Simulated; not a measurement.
# W(100): dipole of the cell against applied field, fitted and tested on a withheld row

System: W(100), 9 W in the cell. Cell as run: a = 3.160, b = 3.160, c = 30.640 Å, angles 90.0, 90.0, 90.0°, 9 atoms. From the study “How W(100) screens a field”.

Method: plane-wave DFT, r2SCAN, built-in PAW; screening of a field by a metal slab. The program's warnings: vacuum below Fermi and xc potential rough in thin density. The atoms are held at bulk positions with the tabulated experimental lattice constant.

The table, with one value held back:

```tsv
applied field (V/Å)	dipole of the cell (e·Å)
-0.2	-0.1875
-0.1	-0.0937
-0.05	-0.0469
0	0.0000
0.05	?
0.1	0.0937
0.2	0.1875
0.4	0.3752
```

**Question.** What dipole of the cell should the row at applied field = 0.05 V/Å hold? Fit a suitable law to the other rows.

**Law.** In a weak field the induced dipole is proportional to the field, so the points should lie on a straight line whose intercept is the permanent dipole. In symbols, p = c0 + c1 F, with dipole of the cell in e·Å.

**Fit.** Least squares on 7 rows: the means are 0.05 for F and 0.0469 for the value; the sums about the means are Sxx = 0.245 and Sxy = 0.22975. So c1 = Sxy/Sxx = 0.937755 and c0 = 0.0469 − c1 × 0.05 = 1.2245e-5.

```tsv
applied field (V/Å)	computed	fit	computed − fit
-0.2	-0.1875	-0.18754	0.00004
-0.1	-0.0937	-0.09376	0.00006
-0.05	-0.0469	-0.04688	-0.00002
0	0.0000	0.00001	-0.00001
0.1	0.0937	0.09379	-0.00009
0.2	0.1875	0.18756	-0.00006
0.4	0.3752	0.37511	0.00009
```

The slope, 0.938 e Å²/V, is the response of the cell; times 14.40 eV Å it is a polarisability volume α of 13.5 Å³. Over the cell's area of 9.986 Å², 4πα/A = 17 Å, which in a slab model is d (1 − 1/ε).

**Prediction.** At applied field = 0.05 V/Å the law predicts 0.04690 e·Å. The computed value is 0.0469 e·Å, within one unit of its last digit of the prediction. The row lies between fitted rows, so this is an interpolation. The miss is of the size of the rounding of the printed values.

Measured cost of this study's runs, whether or not they are used above (SCF, r2SCAN, W, 9 atoms, k-mesh 16×16×1, cutoff 500 eV): 8 runs, 38 to 57 s each, on 4 threads of Intel Xeon 6975P-C (Granite Rapids), shared host.

[Logs are printed without paths, hosts, clocks, repeated set-up lines and the standing remarks that a program may print on its own settings, such as how far it seeks lower states.]

[Hosts, paths, dates, database ids (printed as entryN), source tags and the programs' standing remarks are cut or masked in the printed files.]

[Maps of the electrostatic potential energy from the program leave out the sawtooth potential of an applied field or a dipole correction, so their vacuum need not be flat; planar profiles and work functions include it.]
